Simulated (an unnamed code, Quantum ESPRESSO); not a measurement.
# Band offsets of the CuI/GaSb(110) superlattice, 5 + 5 layers, a = 6.027 Å, part 6 of 8

How do the band edges meet in the CuI/GaSb(110) superlattice, 5 + 5 layers, a = 6.027 Å?

Quantum ESPRESSO 7.5; plane-wave DFT, LDA, GBRV ultrasoft pseudopotentials; cross-check by the unnamed code with PAW datasets.

So far. Step 3 (Ground state of bulk CuI): The run needed 19 iterations to bring the estimated error under 1e-07 Ry. Step 8 (Bands along a path of bulk GaSb): An edge by band count lies at the Fermi level or within reach of the smearing, so that band is partly filled.

### Step 11. SCF with pw.x of the superlattice

The superlattice gives the step of the mean potential between the two crystals; (110) layers are neutral, so no field builds up.

System of this step: CuI/GaSb(110) superlattice, 5 + 5 layers, a = 6.027 Å. The cell holds 20 atoms: 5 Cu, 5 I, 5 Ga and 5 Sb. Its edges and angles: a = 6.027 Å, b = 4.262 Å, c = 21.309 Å, α = 90.0°, β = 90.0°, γ = 90.0°. Regions: CuI, 10 atoms (5 Cu and 5 I); GaSb, 10 atoms (5 Ga and 5 Sb). The structure's axis is c.

File ab.in:

```
&control
  prefix = 'ab'
  outdir = './out'
  pseudo_dir = './pseudo'
  calculation = 'scf'
  tprnfor = .true.
/
&system
  ibrav = 0
  nat = 20
  ntyp = 4
  ecutwfc = 40
  ecutrho = 200
  occupations = 'smearing'
  smearing = 'fd'
  degauss = 0.002
/
&electrons
  conv_thr = 1e-07
  mixing_beta = 0.5
  electron_maxstep = 120
/
ATOMIC_SPECIES
  Cu  63.5460  cu_lda_v1.2.uspp.F.UPF
  I   126.9045  i_lda_v1.uspp.F.UPF
  Ga  69.7230  ga_lda_v1.4.uspp.F.UPF
  Sb  121.7600  sb_lda_v1.4.uspp.F.UPF
CELL_PARAMETERS angstrom
  6.02700000000000 0.00000000000000 0.00000000000000
  0.00000000000000 4.26173257020000 0.00000000000000
  0.00000000000000 0.00000000000000 21.30866285110000
ATOMIC_POSITIONS crystal
  Cu  0.000000000000 0.000000000000 0.000000000000
  I   0.250000000000 0.500000000000 0.000000000000
  Cu  0.500000000000 0.500000000000 0.100000000000
  I   0.750000000000 0.000000000000 0.100000000000
  Cu  0.000000000000 0.000000000000 0.200000000000
  I   0.250000000000 0.500000000000 0.200000000000
  Cu  0.500000000000 0.500000000000 0.300000000000
  I   0.750000000000 0.000000000000 0.300000000000
  Cu  0.000000000000 0.000000000000 0.400000000000
  I   0.250000000000 0.500000000000 0.400000000000
  Ga  0.500000000000 0.500000000000 0.500000000000
  Sb  0.750000000000 0.000000000000 0.500000000000
  Ga  0.000000000000 0.000000000000 0.600000000000
  Sb  0.250000000000 0.500000000000 0.600000000000
  Ga  0.500000000000 0.500000000000 0.700000000000
  Sb  0.750000000000 0.000000000000 0.700000000000
  Ga  0.000000000000 0.000000000000 0.800000000000
  Sb  0.250000000000 0.500000000000 0.800000000000
  Ga  0.500000000000 0.500000000000 0.900000000000
  Sb  0.750000000000 0.000000000000 0.900000000000
K_POINTS automatic
  6 8 1 0 0 0
```

Command:

```
$ OMP_NUM_THREADS=1 mpirun -n 4 pw.x -nk 2 -in ab.in > ab.out
```

Log:

```text
[banner, memory and clock lines left out]
Program PWSCF v.7.5 starts

          URL

     Message from routine setup:
     using ibrav=0 with symmetry is DISCOURAGED, use correct ibrav instead

     bravais-lattice index     =            0
     lattice parameter (alat)  =      11.3894  a.u.
     unit-cell volume          =    3693.5177 (a.u.)^3
     number of atoms/cell      =           20
     number of atomic types    =            4
     number of electrons       =       300.00
     number of Kohn-Sham states=          180
     kinetic-energy cutoff     =      40.0000  Ry
     charge density cutoff     =     200.0000  Ry
     scf convergence threshold =      1.0E-07
     mixing beta               =       0.5000
     number of iterations used =            8  plain     mixing
     Exchange-correlation=  SLA  PZ   NOGX NOGC
                           (   1   1   0   0   0   0   0)

     celldm(1)=  11.389379  celldm(2)=   0.000000  celldm(3)=   0.000000
     celldm(4)=   0.000000  celldm(5)=   0.000000  celldm(6)=   0.000000

     crystal axes: (cart. coord. in units of alat)
               a(1) = (   1.000000   0.000000   0.000000 )
               a(2) = (   0.000000   0.707107   0.000000 )
               a(3) = (   0.000000   0.000000   3.535534 )

     reciprocal axes: (cart. coord. in units 2 pi/alat)
               b(1) = (  1.000000  0.000000  0.000000 )
               b(2) = (  0.000000  1.414214  0.000000 )
               b(3) = (  0.000000  0.000000  0.282843 )

     PseudoPot. # 1 for Cu read from file:
     ./pseudo/cu_lda_v1.2.uspp.F.UPF
     Pseudo is Ultrasoft + core correction, Zval = 19.0
     Generated by new atomic code, or converted to UPF format
     Using radial grid of  867 points,  6 beta functions with:
                l(1) =   0
                l(2) =   0
                l(3) =   1
                l(4) =   1
                l(5) =   2
                l(6) =   2
     Q(r) pseudized with  8 coefficients,  rinner =    1.150   1.150   1.150
                                                       1.150   1.150

     PseudoPot. # 2 for I  read from file:
     ./pseudo/i_lda_v1.uspp.F.UPF
     Pseudo is Ultrasoft + core correction, Zval =  7.0
     Generated by new atomic code, or converted to UPF format
     Using radial grid of  893 points,  6 beta functions with:
                l(1) =   0
                l(2) =   0
                l(3) =   1
                l(4) =   1
                l(5) =   2
                l(6) =   2
     Q(r) pseudized with  8 coefficients,  rinner =    1.500   1.500   1.500
                                                       1.500   1.500

     PseudoPot. # 3 for Ga read from file:
     ./pseudo/ga_lda_v1.4.uspp.F.UPF
     Pseudo is Ultrasoft + core correction, Zval = 19.0
     Generated by new atomic code, or converted to UPF format
     Using radial grid of  871 points,  6 beta functions with:
                l(1) =   0
                l(2) =   0
                l(3) =   1
                l(4) =   1
                l(5) =   2
                l(6) =   2
     Q(r) pseudized with  8 coefficients,  rinner =    1.250   1.250   1.250
                                                       1.250   1.250

     PseudoPot. # 4 for Sb read from file:
     ./pseudo/sb_lda_v1.4.uspp.F.UPF
     Pseudo is Ultrasoft + core correction, Zval = 15.0
     Generated by new atomic code, or converted to UPF format
     Using radial grid of  891 points,  6 beta functions with:
                l(1) =   0
                l(2) =   0
                l(3) =   1
                l(4) =   1
                l(5) =   2
                l(6) =   2
     Q(r) pseudized with  8 coefficients,  rinner =    1.350   1.350   1.350
                                                       1.350   1.350

     atomic species   valence    mass     pseudopotential
     Cu               19.00    63.54600     Cu( 1.00)
     I                 7.00   126.90450     I ( 1.00)
     Ga               19.00    69.72300     Ga( 1.00)
     Sb               15.00   121.76000     Sb( 1.00)

      2 Sym. Ops. (no inversion) found

   Cartesian axes

     site n.     atom                  positions (alat units)
         1        Cu     tau(   1) = (   0.0000000   0.0000000   0.0000000  )
         2        I      tau(   2) = (   0.2500000   0.3535534   0.0000000  )
         3        Cu     tau(   3) = (   0.5000000   0.3535534   0.3535534  )
         4        I      tau(   4) = (   0.7500000   0.0000000   0.3535534  )
         5        Cu     tau(   5) = (   0.0000000   0.0000000   0.7071068  )
         6        I      tau(   6) = (   0.2500000   0.3535534   0.7071068  )
         7        Cu     tau(   7) = (   0.5000000   0.3535534   1.0606602  )
         8        I      tau(   8) = (   0.7500000   0.0000000   1.0606602  )
         9        Cu     tau(   9) = (   0.0000000   0.0000000   1.4142136  )
        10        I      tau(  10) = (   0.2500000   0.3535534   1.4142136  )
        11        Ga     tau(  11) = (   0.5000000   0.3535534   1.7677670  )
        12        Sb     tau(  12) = (   0.7500000   0.0000000   1.7677670  )
        13        Ga     tau(  13) = (   0.0000000   0.0000000   2.1213203  )
        14        Sb     tau(  14) = (   0.2500000   0.3535534   2.1213203  )
        15        Ga     tau(  15) = (   0.5000000   0.3535534   2.4748737  )
        16        Sb     tau(  16) = (   0.7500000   0.0000000   2.4748737  )
        17        Ga     tau(  17) = (   0.0000000   0.0000000   2.8284271  )
        18        Sb     tau(  18) = (   0.2500000   0.3535534   2.8284271  )
        19        Ga     tau(  19) = (   0.5000000   0.3535534   3.1819805  )
        20        Sb     tau(  20) = (   0.7500000   0.0000000   3.1819805  )

     number of k points=    20  Fermi-Dirac smearing, width (Ry)=  0.0020
                       cart. coord. in units 2pi/alat
        k(    1) = (   0.0000000   0.0000000   0.0000000), wk =   0.0416667
        k(    2) = (   0.0000000   0.1767767   0.0000000), wk =   0.0833333
        k(    3) = (   0.0000000   0.3535534   0.0000000), wk =   0.0833333
        k(    4) = (   0.0000000   0.5303301   0.0000000), wk =   0.0833333
        k(    5) = (   0.0000000  -0.7071068   0.0000000), wk =   0.0416667
        k(    6) = (   0.1666667   0.0000000   0.0000000), wk =   0.0833333
        k(    7) = (   0.1666667   0.1767767   0.0000000), wk =   0.1666667
        k(    8) = (   0.1666667   0.3535534   0.0000000), wk =   0.1666667
        k(    9) = (   0.1666667   0.5303301   0.0000000), wk =   0.1666667
        k(   10) = (   0.1666667  -0.7071068   0.0000000), wk =   0.0833333
[...]
5.9115   5.9617   5.9985   6.0422   6.1450   6.2637   6.2940   6.3263
     6.3865   6.4893   6.5265   6.5906   6.9384   7.0070   8.9658   9.0957
     9.4117   9.4981   9.6911   9.9717  10.0148  10.2850  10.3870  10.5232
    10.6278  10.7261  11.0274  11.3741  11.4371  11.4826  11.5328  11.6120
    11.9177  11.9585  12.1116  12.2173  12.3200  12.3390  12.5262  12.5583
    12.5891  12.6025  12.7892  12.9297

          k =-0.5000 0.3536 0.0000 ( 15740 PWs)   bands (ev):

  -103.6572-103.6571-103.5708-103.5542-103.5540 -86.7567 -86.7566 -86.6981
   -86.6981 -86.6863 -86.6862 -86.5389 -86.5387 -86.5303 -86.4343 -86.4341
   -86.4321 -86.4318 -86.4307 -86.4305 -61.5396 -61.5396 -61.5346 -61.5345
   -61.5237 -61.5237 -61.4515 -61.4450 -61.4430 -61.4344 -61.4342 -61.4306
   -61.4304 -61.4000 -61.3998 -20.9964 -20.9946 -20.9928 -20.9916 -20.9913
   -20.9908 -20.9713 -20.9706 -20.9704 -20.9698 -20.8871 -20.8806 -20.8753
   -20.8575 -20.8558 -20.7157 -20.7155 -20.7151 -20.7150 -20.6377 -20.6376
   -20.6354 -20.6353 -20.6260 -20.6259  -7.7296  -7.7293  -7.5769  -7.5767
    -7.5615  -7.5615  -7.5091  -7.5090  -7.5019  -7.5018  -7.4085  -7.4026
    -7.3810  -7.3436  -7.3397  -7.3067  -7.2969  -7.2925  -7.2829  -7.2805
    -7.2703  -7.2403  -7.2374  -7.2357  -7.2346  -6.7071  -6.6864  -6.4721
    -6.4706  -6.3661  -2.6932  -2.5964  -2.2701  -2.1637  -1.9110   1.0094
     1.2101   1.6255   1.8644   1.9212   1.9378   1.9490   2.1725   2.2361
     2.3079   2.7830   2.8199   2.9905   3.0185   3.2740   3.2767   3.3833
     3.4045   3.5438   3.6693   4.4653   4.5046   4.7263   4.7946   5.0430
     5.0679   5.0802   5.1099   5.1183   5.1209   5.1438   5.1456   5.1860
     5.2455   5.2897   5.3534   5.3596   5.4143   5.4528   5.5402   5.5743
     5.6179   5.6632   5.8193   5.9467   6.1120   6.1274   6.1699   6.2110
     6.2624   6.3928   6.4129   6.5386   6.8822   7.0117   9.0433   9.4491
     9.7062   9.9358   9.9705  10.1474  10.3916  10.4636  10.5052  10.5689
    11.2856  11.4318  11.5341  11.5667  11.8192  11.8342  11.9289  12.1238
    12.2266  12.3167  12.3279  12.4782  12.6262  12.6955  12.7784  12.8404
    12.8691  12.9628  13.0076  13.0178

          k =-0.5000 0.5303 0.0000 ( 15774 PWs)   bands (ev):

  -103.6572-103.6571-103.5708-103.5542-103.5540 -86.7567 -86.7566 -86.6981
   -86.6981 -86.6864 -86.6863 -86.5389 -86.5387 -86.5304 -86.4343 -86.4340
   -86.4322 -86.4319 -86.4308 -86.4305 -61.5396 -61.5396 -61.5346 -61.5345
   -61.5238 -61.5238 -61.4516 -61.4450 -61.4430 -61.4344 -61.4342 -61.4306
   -61.4304 -61.4000 -61.3998 -20.9959 -20.9944 -20.9922 -20.9921 -20.9916
   -20.9897 -20.9709 -20.9705 -20.9702 -20.9699 -20.8879 -20.8785 -20.8752
   -20.8573 -20.8563 -20.7163 -20.7161 -20.7136 -20.7135 -20.6382 -20.6381
   -20.6352 -20.6351 -20.6255 -20.6254  -7.7210  -7.7208  -7.5760  -7.5759
    -7.5680  -7.5679  -7.5091  -7.5091  -7.5011  -7.5010  -7.4119  -7.4026
    -7.3811  -7.3420  -7.3419  -7.3024  -7.2971  -7.2917  -7.2830  -7.2821
    -7.2669  -7.2427  -7.2393  -7.2341  -7.2338  -6.6368  -6.6176  -6.3983
    -6.3930  -6.2915  -2.3677  -2.2545  -1.9313  -1.7842  -1.5152   0.7781
     0.9566   1.3557   1.4594   1.5012   1.6608   1.6908   1.7979   1.8522
     1.9903   2.5854   2.6279   2.8609   3.0247   3.1570   3.3137   3.3630
     3.3706   3.4347   3.4661   4.2159   4.2540   4.6889   4.8237   4.9151
     5.0368   5.0844   5.0914   5.0977   5.1092   5.1375   5.1405   5.1762
     5.2234   5.2333   5.2745   5.2775   5.3195   5.3664   5.3728   5.4494
     5.5095   5.6196   5.6553   5.7151   5.8320   5.8376   6.0706   6.2002
     6.2264   6.2640   6.4224   6.4446   6.6381   7.0022   8.4970   9.1513
     9.4111   9.9514  10.0818  10.1212  10.5557  10.7920  10.8734  10.8751
    11.5001  11.6071  11.6639  11.6922  11.8059  11.8753  11.8780  12.1086
    12.1206  12.1830  12.2215  12.3487  12.5157  12.5654  12.6539  12.6828
    12.7706  13.0108  13.1128  13.3891

          k =-0.5000-0.7071 0.0000 ( 15752 PWs)   bands (ev):

  -103.6572-103.6571-103.5708-103.5542-103.5540 -86.7567 -86.7566 -86.6981
   -86.6981 -86.6864 -86.6863 -86.5389 -86.5387 -86.5304 -86.4343 -86.4340
   -86.4322 -86.4319 -86.4307 -86.4305 -61.5396 -61.5396 -61.5346 -61.5345
   -61.5238 -61.5238 -61.4516 -61.4450 -61.4430 -61.4344 -61.4342 -61.4306
   -61.4304 -61.4000 -61.3998 -20.9958 -20.9943 -20.9924 -20.9924 -20.9913
   -20.9891 -20.9710 -20.9704 -20.9702 -20.9696 -20.8882 -20.8777 -20.8752
   -20.8572 -20.8565 -20.7165 -20.7164 -20.7129 -20.7128 -20.6385 -20.6383
   -20.6351 -20.6350 -20.6253 -20.6252  -7.7175  -7.7174  -7.5758  -7.5758
    -7.5705  -7.5702  -7.5098  -7.5097  -7.5002  -7.5001  -7.4137  -7.4027
    -7.3807  -7.3428  -7.3414  -7.3012  -7.2977  -7.2915  -7.2826  -7.2820
    -7.2654  -7.2437  -7.2400  -7.2335  -7.2332  -6.6066  -6.5880  -6.3668
    -6.3596  -6.2597  -2.1997  -2.0748  -1.7526  -1.5719  -1.2852   0.5621
     0.7219   1.1186   1.1475   1.1853   1.4913   1.5515   1.6811   1.7796
     1.9148   2.5866   2.6692   2.7992   3.1157   3.1758   3.2949   3.3197
     3.3867   3.4101   3.4131   4.2592   4.4462   4.5696   4.7648   4.9305
     5.0300   5.0305   5.0902   5.0998   5.1046   5.1188   5.1432   5.1567
     5.1799   5.2269   5.2451   5.2566   5.2889   5.2979   5.3188   5.3213
     5.3259   5.5451   5.7115   5.7201   5.7790   5.9618   5.9791   6.1128
     6.1245   6.1554   6.3328   6.3544   6.7297   7.0178   8.1283   8.8918
     9.4392   9.8922  10.1819  10.2433  10.8017  11.0998  11.2059  11.2126
    11.2727  11.3385  11.5375  11.5691  11.6113  11.7007  11.7689  11.7830
    12.0462  12.1102  12.1985  12.2859  12.5511  12.6153  12.6806  12.7112
    12.7812  13.0037  13.2798  13.4732

     the Fermi energy is     7.8645 ev

!    total energy              =   -5339.00108354 Ry
     estimated scf accuracy    <       0.00000006 Ry
     smearing contrib. (-TS)   =      -0.00000784 Ry
     internal energy E=F+TS    =   -5339.00107571 Ry

     The total energy is F=E-TS. E is the sum of the following terms:
     one-electron contribution =   -4920.18109525 Ry
     hartree contribution      =    2570.74325600 Ry
     xc contribution           =    -884.56467808 Ry
     ewald contribution        =   -2104.99855837 Ry

     convergence has been achieved in  31 iterations

     Forces acting on atoms (cartesian axes, Ry/au):

     atom    1 type  1   force =    -0.01635952    0.00000000   -0.01951909
     atom    2 type  2   force =    -0.01300245    0.00000000    0.03530733
     atom    3 type  1   force =     0.00202288    0.00000000    0.00018822
     atom    4 type  2   force =     0.00284791    0.00000000    0.00482060
     atom    5 type  1   force =    -0.00189652    0.00000000    0.00025946
     atom    6 type  2   force =     0.00000961    0.00000000   -0.00000053
     atom    7 type  1   force =     0.00197376    0.00000000    0.00008469
     atom    8 type  2   force =     0.00284343    0.00000000   -0.00480119
     atom    9 type  1   force =    -0.01639806    0.00000000    0.01951269
     atom   10 type  2   force =    -0.01299808    0.00000000   -0.03525434
     atom   11 type  3   force =     0.02714681    0.00000000    0.03372330
     atom   12 type  4   force =     0.01350877    0.00000000   -0.04132927
     atom   13 type  3   force =    -0.00816730    0.00000000    0.00328235
     atom   14 type  4   force =    -0.01194039    0.00000000   -0.00634725
     atom   15 type  3   force =     0.00863748    0.00000000   -0.00003401
     atom   16 type  4   force =     0.00137785    0.00000000   -0.00003442
     atom   17 type  3   force =    -0.00816490    0.00000000   -0.00366756
     atom   18 type  4   force =    -0.01194269    0.00000000    0.00634450
     atom   19 type  3   force =     0.02702022    0.00000000   -0.03379372
     atom   20 type  4   force =     0.01348120    0.00000000    0.04125825

     Total force =     0.110999     Total SCF correction =     0.001224

     XML data file, charge density, pseudopotentials, collected wavefunctions

```

Read from the output:

* free energy: -72640.8103 eV
* energy at zero smearing: -72640.8103 eV
* Fermi energy: 7.864 eV

The run needed 31 iterations to bring the estimated error under 1e-07 Ry; the largest force on any atom, held or free, is 1.12 eV/Å.

### Step 12. Electrostatic potential of the superlattice

File ab.pot.in:

```
&inputpp
  prefix = 'ab'
  outdir = './out'
  filplot = 'ab.pot.dat'
  plot_num = 11
/
```

Command:

```
$ OMP_NUM_THREADS=1 mpirun -n 4 pp.x -in ab.pot.in > ab.pot.out
```

Log:

```text
[banner, memory and clock lines left out]
Program POST-PROC v.7.5 starts

          URL

     ./out/ab.save/

     IMPORTANT: XC functional enforced from input :
     Exchange-correlation= PZ
                           (   1   1   0   0   0   0   0)
     Any further DFT definition will be discarded
     Please, verify this is what you really want

     Check: negative core charge=   -0.000002

     Calling punch_plot, plot_num =  11
     Writing data to file  ab.pot.dat
     Message from routine chdens:
     namelist plot not found or invalid, exiting
```

Electrostatic potential energy in the ca plane at fractional y = 0.000, with atoms of Cu and I and Sb and Ga within 0.2 Å of it. With pseudopotentials it is smooth inside the atoms' cores, unlike the true potential.

Ten even steps from '0' (-82 eV) to '9' (4 eV), each cell a mean:
```
99830068998999730169998999732368998998632479
78976689865579875689875689865688865689865789
37999999620048999998631258998998621368998998
16999998400027999998510048999998400148999997
27999998500027999998520148999998510158999998
58999999742368999999754479999999744579999999
89999999987889999999987899999999987899999999
99999999999999999999999999999999999999999999
99999999999999999999999999999999999999999999
99999999999999999999999999999999999999999999
99999999999999999999999999999999999999999999
99999999999999999999999999999999999999999999
99999999999999999999999999999999999999999999
99988899999999987899999999987799999999877899
99852279999999851379999999743479999999743579
99820048999999710059999998632268999998522369
```
Columns run along c (16.0 Å, from fractional 0.12 to 0.88 of the cell; values clipped at the 3rd and 97th percentile), rows up along a (6.0 Å). Atoms in or near the plane, at fractional coordinates: Cu at (0.20, 0.00), I at (0.30, 0.75), Cu at (0.40, 0.00), Sb at (0.50, 0.75), Ga at (0.60, 0.00), Sb at (0.70, 0.75), Ga at (0.80, 0.00).

### Step 13. Macroscopic average of the superlattice

File ab.avg.in:

```
1
ab.pot.dat
1.0
200
3
8.0535073741
```

Command:

```
$ OMP_NUM_THREADS=1 average.x < ab.avg.in > ab.avg.out
```

Log:

```text
[banner, memory and clock lines left out]
Program AVERAGE v.7.5 starts

          URL

     Reading header from file  ab.pot.dat
     Reading data from file  ab.pot.dat
     Output written to file avg.dat

[...]
```

Read from the output:

* average.x's running mean in the CuI layers, on the run's own zero: 2.483 eV
* slope of the running mean in the CuI layers: -4.01e-4 eV/Å
* mean potential by an exact Fourier window in the CuI layers, on the run's own zero: 2.483 eV
* average.x's running mean in the GaSb layers, on the run's own zero: 3.302 eV
* slope of the running mean in the GaSb layers: 2.10e-4 eV/Å
* mean potential by an exact Fourier window in the GaSb layers, on the run's own zero: 3.301 eV

Electrostatic potential energy of an electron; zero at the Fermi level; window 4.2617 Å. The potential energy, running mean by z:

| z (Å) | potential energy, running mean (eV) |
| --- | --- |
| 0 | -5.17 |
| 1 | -5.40 |
| 2 | -5.39 |
| 3 | -5.38 |
| 4 | -5.37 |
| 5 | -5.38 |
| 6 | -5.39 |
| 7 | -5.39 |
| 8 | -5.41 |
| 9 | -4.95 |
| 10 | -4.97 |
| 11 | -4.54 |
| 12 | -4.54 |
| 13 | -4.56 |
| 14 | -4.57 |
| 15 | -4.57 |
| 16 | -4.56 |
| 17 | -4.55 |
| 18 | -4.53 |
| 19 | -4.62 |
| 20 | -4.96 |
| 21 | -4.99 |

(Part 6 of 8 ends here.)

[Logs are printed without paths, hosts, clocks, repeated set-up lines and the standing remarks that a program may print on its own settings, such as how far it seeks lower states.]

[Hosts, paths, dates, database ids (printed as entryN), source tags and the programs' standing remarks are cut or masked in the printed files.]

[Maps of the electrostatic potential energy from the unnamed code leave out the sawtooth potential of an applied field or a dipole correction, so their vacuum need not be flat; planar profiles and work functions include it.]
